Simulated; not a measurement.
# FeSb (P6_3/mmc): electron–phonon coupling and resistivity, part 3 of 5

Wanted: the electron–phonon coupling λ, α²F(ω) and the phonon-limited resistivity of FeSb (P6_3/mmc), on meshes from cheap to dear.

DFT PBEsol, scalar-relativistic, plane waves, PAW.

So far. Step 4 (Relaxing tightly for phonons): The largest force is now zero by symmetry and the largest stress component 0.0062 GPa, small enough for phonons. Step 5 (Phonons by linear response: q 2×2×2, k 4×4×4): Among the solved wavevectors the lowest mode, translations apart, is 65.8 cm⁻¹, so these are real on this k mesh. The relaxed cell has a = 3.950, c = 4.945 Å (conventional setting).

**6. Electron–phonon run: q 2×2×2, k 4×4×4, scattering 8×8×8**

The cheapest meshes give a first estimate and the cost of a run.

Contents of input.yaml:

```yaml
crystal:
  lattice:
    - [3.9499849413, 0.0, 0.0]
    - [-1.9749924707, 3.4207873037, 0.0]
    - [0.0, 0.0, 4.9446404199]
  atoms:
    - { symbol: Fe, position: [0.0, 0.0, 0.0], spin: 1.33 }
    - { symbol: Fe, position: [0.0, 0.0, 0.5], spin: 1.33 }
    - { symbol: Sb, position: [0.3333333333, 0.6666666667, 0.25] }
    - { symbol: Sb, position: [0.6666666667, 0.3333333333, 0.75] }
kpoints:
  mp_grid: { grid: [4, 4, 4] }
hamiltonian:
  xc: pbesol
scf:
  occupations: { method: gaussian, width: 0.15 }
output:
  eigenvalues: true
  populations: true
magnetization:
  spin_polarized: true
phonons:
  method: dfpt
  qmesh: [2, 2, 2]
  temperatures: { t_max: 1000, t_step: 50 }
  qpath:
    path:
      - [[0.0, 0.0, 0.0], [0.5, 0.0, 0.0], [0.33333333, 0.33333333, 0.0], [0.0, 0.0, 0.0], [0.0, 0.0, 0.5], [0.5, 0.0, 0.5], [0.33333333, 0.33333333, 0.5], [0.0, 0.0, 0.5]]
      - [[0.5, 0.0, 0.5], [0.5, 0.0, 0.0]]
      - [[0.33333333, 0.33333333, 0.5], [0.33333333, 0.33333333, 0.0]]
    npoints: 10
  electrical_resistivity:
    mesh: [8, 8, 8]
    temperatures: [20.0, 50.0, 77.0, 100.0, 150.0, 200.0, 300.0, 400.0, 600.0, 800.0]
  electron_occupations: "off"
```

Started as:

```console
dft run input.yaml --threads 4 --pin off --max-ram 10240MiB --backend cpu --events-out ev --progress --plain --runs-dir out
```

Numbers of over 12 decimals in the logs are rounded to 6 here.

What it wrote:

```text
[...]
Crystal: 4 atoms, lattice volume = 66.812 Å³
Basis set: ecut = 420 eV, 1325 PW (Γ), exchange–correlation on 54×54×72 points (8 copies of the dense FFT grid, shifted against one another)
Bands: 39, of which v1, the nominal top of the filled ones, is band 31 counted from 1 (30 counted from 0)
Symmetry: 24 space group operations
[...]
k-points: 12 of 64
[...]
Starting moments: Σ|m| = 2.66 μB on 2 of 4 sites
[...]
SCF 1 converged in 13 iterations: F = -21714.014121 eV  dr2 = 3.48e-9
[...]
SCF iter   5: F=-21714.014121 eV  HF=-21714.014121 eV  |F-HF|=1.46e-11  |Δ(HF+E_count)|=  7.28e-12  Δρ=3.70e-8 (↑3.70e-8 ↓3.44e-8)  dr2=1.85e-12  dr2_m=2.76e-13  M=2.134 μB ∫|m|=2.568 μB  ethr=1.00e-12  ⟨swp⟩=4.6  Hψ=3505  notcnv=0
SCF 2 converged in 5 iterations: F = -21714.014121 eV  dr2 = 1.85e-12
[...]
SCF iter   3: F=-21714.014121 eV  HF=-21714.014121 eV  |F-HF|=3.64e-12  |Δ(HF+E_count)|=    0.00e0  Δρ=2.15e-8 (↑1.06e-8 ↓2.15e-8)  dr2=2.71e-13  dr2_m=5.87e-14  M=2.134 μB ∫|m|=2.568 μB  ethr=1.00e-12  ⟨swp⟩=1.0  Hψ=1968  notcnv=0
SCF 3 converged in 3 iterations: F = -21714.014121 eV  dr2 = 2.71e-13
[...]
SCF iter   5: F=-21714.014121 eV  HF=-21714.014121 eV  |F-HF|=7.28e-12  |Δ(HF+E_count)|=  7.28e-12  Δρ=3.72e-8 (↑3.72e-8 ↓3.45e-8)  dr2=1.88e-12  dr2_m=2.80e-13  M=2.134 μB ∫|m|=2.568 μB  ethr=1.00e-12  ⟨swp⟩=1.5  Hψ=1996  notcnv=0
SCF 4 converged in 5 iterations: F = -21714.014121 eV  dr2 = 1.88e-12
[...]
SCF converged after 5 iterations
Magnetization: 2.1340 μB (32.0670 up, 29.9330 down)
Absolute magnetization: 2.5689 μB (∫|ρ↑−ρ↓|, with the PAW one-centre terms)
[...]
Per-site moments (μB) at R_I (Å): [(1.149822, 1.019832), (1.149822, 1.019832), (-0.046352, 1.070029), (-0.046352, 1.070029)]
Free energy (F): -21714.014121 eV
[...]
Internal energy: -21713.970239 eV  (E = F + TS)
E sigma→0 (E₀):  -21713.992180 eV
Entropy (-TS):   -0.043882 eV (-10.970 meV/atom)
Fermi energy:    15.749967 eV
[...]
--- Band table (eV; the first three rows and the last of 24) ---
  k-point 0 ↑: bands = [... 27 lower, 14.3851, 15.1116, 15.1116, 16.5880, 16.5880, 17.0988, 18.8734, 19.1646, ... 4 higher]
  k-point 1 ↑: bands = [... 27 lower, 13.8100, 14.6417, 14.6417, 16.5294, 17.4726, 17.4726, 18.7292, 19.0932, ... 4 higher]
  k-point 2 ↑: bands = [... 27 lower, 14.0241, 14.0241, 14.0241, 16.6530, 16.6530, 18.6142, 18.6142, 18.6142, ... 4 higher]
  k-point 11 ↓: bands = [... 27 lower, 14.9730, 15.4269, 15.4269, 15.9107, 15.9107, 16.6257, 16.6257, 20.6512, ... 4 higher]
[...]
ASR residual: 2.257e-5 → 0.000e0 eV/Å²; symmetrization residual: 1.417e-7 eV/Å²
  ASR residual per site (eV/Å²): 2.26e-5 2.26e-5 7.71e-6 7.71e-6
[...]
--- Phonons (arbitrary-q DFPT): 4 irreducible q on the 2×2×2 mesh ---
[...]
interpolated dispersion: 93 rows × 12 modes
[...]
--- Electrical resistivity: potentials and phonons of a 2×2×2 supercell ---
  scattering by harmonic phonons alone, with no dipole-dipole term; scattering by other electrons, impurities, surfaces and spin disorder is left out, and so is spin–orbit coupling
  the resistivity is that of a variational response, whose dependence on the energy is improved iteratively
  at the Fermi level of each mesh (of a tensor a third of its trace):
           mesh   spin    states/(eV spin)  plasma energy (eV)         λ      λ_tr    ħω_log (meV)
          8×8×8     up              1.1668              4.1675    0.2632    0.3140          16.274
          8×8×8   down              1.8127              2.1811    0.4527    0.5197          15.358
          4×4×4     up              1.2498              3.6376    0.2589    0.3021          17.227
          4×4×4   down              2.0360              2.1503    0.5708    0.6589          14.782
  resistivity on the deck's mesh, µΩ·cm:
     T (K)       trace/3  mesh converged            xx            yy            zz    lowest order   relaxation time
     20.00     2.0991e-2              no     1.8212e-2     1.8212e-2     2.6549e-2       5.1075e-2         2.4852e-2
     50.00     8.5007e-1              no     7.1122e-1     7.1122e-1      1.1278e0        1.1938e0         8.0998e-1
     77.00      2.4376e0              no      1.9850e0      1.9850e0      3.3427e0        2.9288e0          2.2286e0
    100.00      4.0126e0              no      3.2442e0      3.2442e0      5.5493e0        4.5698e0          3.6361e0
    150.00      7.5231e0              no      6.0527e0      6.0527e0      1.0464e1        8.1976e0          6.7851e0
    200.00      1.0919e1              no      8.7698e0      8.7698e0      1.5218e1        1.1757e1          9.8402e0
    300.00      1.7403e1              no      1.3953e1      1.3953e1      2.4303e1        1.8678e1          1.5683e1
    400.00      2.3674e1              no      1.8958e1      1.8958e1      3.3106e1        2.5421e1          2.1340e1
    600.00      3.5885e1              no      2.8716e1      2.8716e1      5.0223e1        3.8541e1          3.2387e1
    800.00      4.7826e1              no      3.8294e1      3.8294e1      6.6888e1        5.1349e1          4.3238e1
  mean free path at 20 K (of a tensor a third of its trace): 8485 nm by what each carries, 5530 by the Fermi surface alone
  Hall coefficient in a weak field at 20 K (a third of the trace): 4.807e-11 m³/C (how far it moves between the two finest meshes is not known); by each state's relaxation time: 4.651e-11 m³/C; by a constant relaxation time: 9.282e-11 m³/C
[...]
the resistivity times a path that all electrons share, by the Fermi surface of the deck's mesh alone (a third of the trace): 1.142e-15 Ω·m²
  not converged in the mesh (λ; λ_tr; the resistivity at 20 K by 20.90 %; the resistivity at 50 K by 28.57 %; the resistivity at 77 K by 32.94 %; the resistivity at 100 K by 35.19 %; the resistivity at 150 K by 37.41 %; the resistivity at 200 K by 38.53 %; the resistivity at 300 K by 39.54 %; the resistivity at 400 K by 40.25 %; the resistivity at 600 K by 41.28 %; the resistivity at 800 K by 42.20 %): between neighb [...]
  vibrations of 8 cells: unjudged by the run; compare a larger repeat
  the changes of the potential over all sites missed a rigid shift's by 0.00 % (the site terms' by 0.01 %)
  between the force constants' wavevectors the phonons are obtained by Fourier interpolation alone: phonons.electron_occupations is off
--- Löwdin populations: 4 sites ---
  site symbol       q [e]    m [muB]
     0     Fe     15.8250     1.1817
     1     Fe     15.8250     1.1817
     2     Sb     14.9477    -0.0982
     3     Sb     14.9477    -0.0982
  spilling = 0.007331 (of n_electrons = 62.000000)
```

The job ended after 3.3 min (4 threads of Arm Neoverse V2, shared host; peak memory 1.4 GiB; 12 min of CPU time).

Numbers from this step:

```
resistivity at 300 K                            : 17.4 μΩ cm, mean of the axes
resistivity times mean free path                : 10.7, 10.7, 12.86 × 10⁻¹⁶ Ω m² (xx, yy, zz)
coupling constant λ, spin up                    : 0.2632
coupling constant λ, spin down                  : 0.4527
log mean phonon energy ħω_log, spin up          : 16.27 meV
log mean phonon energy ħω_log, spin down        : 15.36 meV
density of states at the Fermi level, spin up   : 1.167 states/eV a spin and cell
density of states at the Fermi level, spin down : 1.813 states/eV a spin and cell
transport coupling constant λ_tr, spin up       : 0.2924, 0.2924, 0.3571 (xx, yy, zz)
transport coupling constant λ_tr, spin down     : 0.5721, 0.5721, 0.4149 (xx, yy, zz)
Drude plasma energy, spin up                    : 4.439, 4.439, 3.562 eV (xx, yy, zz)
Drude plasma energy, spin down                  : 2.234, 2.234, 2.07 eV (xx, yy, zz)
```

One curve a spin channel. Eliashberg function α²F against phonon energy:

```csv
phonon energy (meV),α²F up,α²F tr up,α²F down,α²F tr down
2,4.2e-5,0,1.0e-4,0
4,0.00141,5.7e-4,0.00261,9.1e-4
6,0.00532,0.00314,0.00785,0.00505
8,0.0143,0.0114,0.0197,0.0233
10,0.103,0.136,0.324,0.382
12,0.0856,0.117,0.166,0.205
14,0.0575,0.0743,0.0499,0.0606
16,0.104,0.127,0.129,0.151
18,0.177,0.209,0.227,0.222
20,0.00266,0.00374,0.00490,0.00686
22,0.0106,0.0105,0.0193,0.0216
24,0.0121,0.0116,0.0168,0.0190
26,0.0256,0.0282,0.0405,0.0440
28,0.151,0.161,0.271,0.377
30,0.358,0.433,0.545,0.657
32,0.210,0.198,0.266,0.348
```

Some states were left unconverged by the eigensolver. By its own test the run is not converged in the mesh. λ = 0.378 and 17.4 μΩ cm at 300 K. The run's own test puts 40 % between its two finest meshes on the component of the resistivity at 300 K that moves most, so it is not converged. By the run's own test λ of one spin channel moves by 26 % between its two finest scattering meshes.

**7. Coupling and resistivity: q 3×3×2, k 6×6×4, scattering 12×12×8**

The next rung changes the q mesh, which sets the reach of the force constants and couplings; the k mesh of the density and its response; the scattering mesh, which samples the Fermi surface.

Changes to input.yaml since step 6:

```diff
@@ -11,3 +11,3 @@
 kpoints:
-  mp_grid: { grid: [4, 4, 4] }
+  mp_grid: { grid: [6, 6, 4] }
 hamiltonian:
@@ -23,3 +23,3 @@
   method: dfpt
-  qmesh: [2, 2, 2]
+  qmesh: [3, 3, 2]
   temperatures: { t_max: 1000, t_step: 50 }
@@ -32,4 +32,3 @@
   electrical_resistivity:
-    mesh: [8, 8, 8]
+    mesh: [12, 12, 8]
     temperatures: [20.0, 50.0, 77.0, 100.0, 150.0, 200.0, 300.0, 400.0, 600.0, 800.0]
-  electron_occupations: "off"
```

What it wrote:

```text
[...]
Crystal: 4 atoms, lattice volume = 66.812 Å³
Basis set: ecut = 420 eV, 1325 PW (Γ), exchange–correlation on 54×54×72 points (8 copies of the dense FFT grid, shifted against one another)
Bands: 39, of which v1, the nominal top of the filled ones, is band 31 counted from 1 (30 counted from 0)
Symmetry: 24 space group operations
[...]
k-points: 21 of 144
[...]
Starting moments: Σ|m| = 2.66 μB on 2 of 4 sites
[...]
SCF 1 converged in 13 iterations: F = -21714.006108 eV  dr2 = 3.02e-8
[...]
SCF iter   6: F=-21714.006108 eV  HF=-21714.006108 eV  |F-HF|=0.00e0  |Δ(HF+E_count)|=  7.28e-12  Δρ=2.45e-8 (↑2.04e-8 ↓2.45e-8)  dr2=4.53e-13  dr2_m=8.25e-14  M=2.360 μB ∫|m|=2.799 μB  ethr=1.00e-12  ⟨swp⟩=4.1  Hψ=6617  notcnv=0
SCF 2 converged in 6 iterations: F = -21714.006108 eV  dr2 = 4.53e-13
[...]
SCF iter   3: F=-21714.006108 eV  HF=-21714.006108 eV  |F-HF|=7.28e-12  |Δ(HF+E_count)|=  3.64e-12  Δρ=4.35e-8 (↑2.62e-8 ↓4.35e-8)  dr2=2.20e-12  dr2_m=1.91e-13  M=2.360 μB ∫|m|=2.799 μB  ethr=1.00e-12  ⟨swp⟩=4.7  Hψ=4339  notcnv=0
SCF 3 converged in 3 iterations: F = -21714.006108 eV  dr2 = 2.20e-12
[...]
SCF iter   6: F=-21714.006108 eV  HF=-21714.006108 eV  |F-HF|=1.09e-11  |Δ(HF+E_count)|=  7.28e-12  Δρ=2.46e-8 (↑2.03e-8 ↓2.46e-8)  dr2=4.71e-13  dr2_m=7.91e-14  M=2.360 μB ∫|m|=2.799 μB  ethr=1.00e-12  ⟨swp⟩=1.9  Hψ=3659  notcnv=0
SCF 4 converged in 6 iterations: F = -21714.006108 eV  dr2 = 4.71e-13
[...]
SCF converged after 6 iterations
Magnetization: 2.3597 μB (32.1799 up, 29.8201 down)
Absolute magnetization: 2.8004 μB (∫|ρ↑−ρ↓|, with the PAW one-centre terms)
[...]
Per-site moments (μB) at R_I (Å): [(1.258287, 1.019832), (1.258287, 1.019832), (-0.047407, 1.070029), (-0.047407, 1.070029)]
Free energy (F): -21714.006108 eV
[...]
Internal energy: -21713.952895 eV  (E = F + TS)
E sigma→0 (E₀):  -21713.979501 eV
Entropy (-TS):   -0.053214 eV (-13.303 meV/atom)
Fermi energy:    15.764325 eV
[...]
--- Band table (eV; the first three rows and the last of 42) ---
  k-point 0 ↑: bands = [... 27 lower, 14.3166, 15.0581, 15.0581, 16.5824, 16.5824, 17.0321, 18.8748, 19.1270, ... 4 higher]
  k-point 1 ↑: bands = [... 27 lower, 13.7572, 14.5895, 14.5895, 16.4797, 17.4534, 17.4534, 18.7329, 19.0579, ... 4 higher]
  k-point 2 ↑: bands = [... 27 lower, 13.9736, 13.9736, 13.9736, 16.6428, 16.6428, 18.5858, 18.5858, 18.5858, ... 4 higher]
  k-point 20 ↓: bands = [... 27 lower, 14.9793, 15.3733, 15.3733, 16.1842, 16.1842, 16.3009, 16.3009, 21.3870, ... 4 higher]
[...]
ASR residual: 6.630e-6 → 0.000e0 eV/Å²; symmetrization residual: 2.910e-7 eV/Å²
  ASR residual per site (eV/Å²): 6.63e-6 6.63e-6 6.54e-6 6.54e-6
[...]
--- Phonons (arbitrary-q DFPT): 6 irreducible q on the 3×3×2 mesh ---
[...]
interpolated dispersion: 93 rows × 12 modes
[...]
--- Electrical resistivity: potentials and phonons of a 3×3×2 supercell ---
[...]
at the Fermi level of each mesh (of a tensor a third of its trace):
[...]
12×12×8     up              1.1010              4.2748    0.2995    0.3600          14.639
        12×12×8   down              2.2528              2.1002    0.6376    0.7416          12.812
          6×6×4     up              1.0673              4.1410    0.2932    0.3562          15.084
          6×6×4   down              2.7970              2.1758    0.6706    0.8313          13.493
  resistivity on the deck's mesh, µΩ·cm:
[...]
20.00     3.9869e-2              no     3.4679e-2     3.4679e-2     5.0248e-2       9.3381e-2         4.7073e-2
     50.00      1.1776e0              no     9.3327e-1     9.3327e-1      1.6662e0        1.5680e0          1.0725e0
     77.00      3.0769e0              no      2.3848e0      2.3848e0      4.4611e0        3.6038e0          2.7046e0
    100.00      4.8776e0              no      3.7701e0      3.7701e0      7.0924e0        5.4864e0          4.2664e0
    150.00      8.8117e0              no      6.8112e0      6.8112e0      1.2813e1        9.6042e0          7.7043e0
    200.00      1.2587e1              no      9.7345e0      9.7345e0      1.8291e1        1.3606e1          1.1016e1
    300.00      1.9762e1              no      1.5299e1      1.5299e1      2.8687e1        2.1296e1          1.7327e1
    400.00      2.6653e1              no      2.0663e1      2.0663e1      3.8634e1        2.8716e1          2.3407e1
    600.00      3.9990e1              no      3.1117e1      3.1117e1      5.7736e1        4.3083e1          3.5229e1
    800.00      5.2998e1              no      4.1395e1      4.1395e1      7.6204e1        5.7080e1          4.6822e1
[...]
vibrations of 18 cells: unjudged by the run; compare a larger repeat
[...]
--- Löwdin populations: 4 sites ---
  site symbol       q [e]    m [muB]
     0     Fe     15.8146     1.2934
     1     Fe     15.8146     1.2934
     2     Sb     14.9590    -0.0965
     3     Sb     14.9590    -0.0965
  spilling = 0.007302 (of n_electrons = 62.000000)
```

It took 7.2 min on 4 threads; peak memory 2.5 GiB; 28 min of CPU time.

Numbers from this step:

```yaml
magnetization: 2.360 μB
absolute_magnetization: 2.800 μB
site_moments: 1.258, 1.258, -0.04741, -0.04741 μB
zero_point_energy: 0.1272 eV/cell
highest_frequency_solved_or_plainly_interpolated: 258.9 cm⁻¹
debye_temperature_second_moment: 339 K
resistivity_at_300_k: 19.76 μΩ cm, mean of the axes
resistivity_times_mean_free_path: 10.36, 10.36, 13.08 × 10⁻¹⁶ Ω m² (xx, yy, zz)
coupling_constant_lambda_spin_up: 0.2995
coupling_constant_lambda_spin_down: 0.6376
log_mean_phonon_energy_omega_log_spin_up: 14.64 meV
log_mean_phonon_energy_omega_log_spin_down: 12.81 meV
density_of_states_at_the_fermi_level_spin_up: 1.101 states/eV a spin and cell
density_of_states_at_the_fermi_level_spin_down: 2.253 states/eV a spin and cell
transport_coupling_constant_lambda_tr_spin_up: 0.3293, 0.3293, 0.4215 (xx, yy, zz)
transport_coupling_constant_lambda_tr_spin_down: 0.8398, 0.8398, 0.5451 (xx, yy, zz)
```

Resistivity, by row:

```csv
T (K),ρ_xx (μΩ cm),ρ_yy,ρ_zz,"ρ by Ziman's lowest order, mean","ρ by relaxation times, mean",within 2 % of the coarser mesh
20,0.03468,0.03468,0.05025,0.09338,0.04707,no
50,0.9333,0.9333,1.666,1.568,1.073,no
77,2.385,2.385,4.461,3.604,2.705,no
100,3.77,3.77,7.092,5.486,4.266,no
150,6.811,6.811,12.81,9.604,7.704,no
200,9.735,9.735,18.29,13.61,11.02,no
300,15.3,15.3,28.69,21.3,17.33,no
400,20.66,20.66,38.63,28.72,23.41,no
600,31.12,31.12,57.74,43.08,35.23,no
800,41.39,41.39,76.2,57.08,46.82,no
```

By its own test the run is not converged in the mesh. λ = 0.527 and 19.8 μΩ cm at 300 K, against 0.378 and 17.4 in the run with q 2×2×2, k 4×4×4, scattering 8×8×8 (+39.1 % and +13.6 %).

[end of part 3 of 5]

[Logs are printed without paths, hosts, clocks, repeated set-up lines and the standing remarks that a program may print on its own settings, such as how far it seeks lower states.]

[Hosts, paths, dates, database ids (printed as entryN), source tags and the programs' standing remarks are cut or masked in the printed files.]
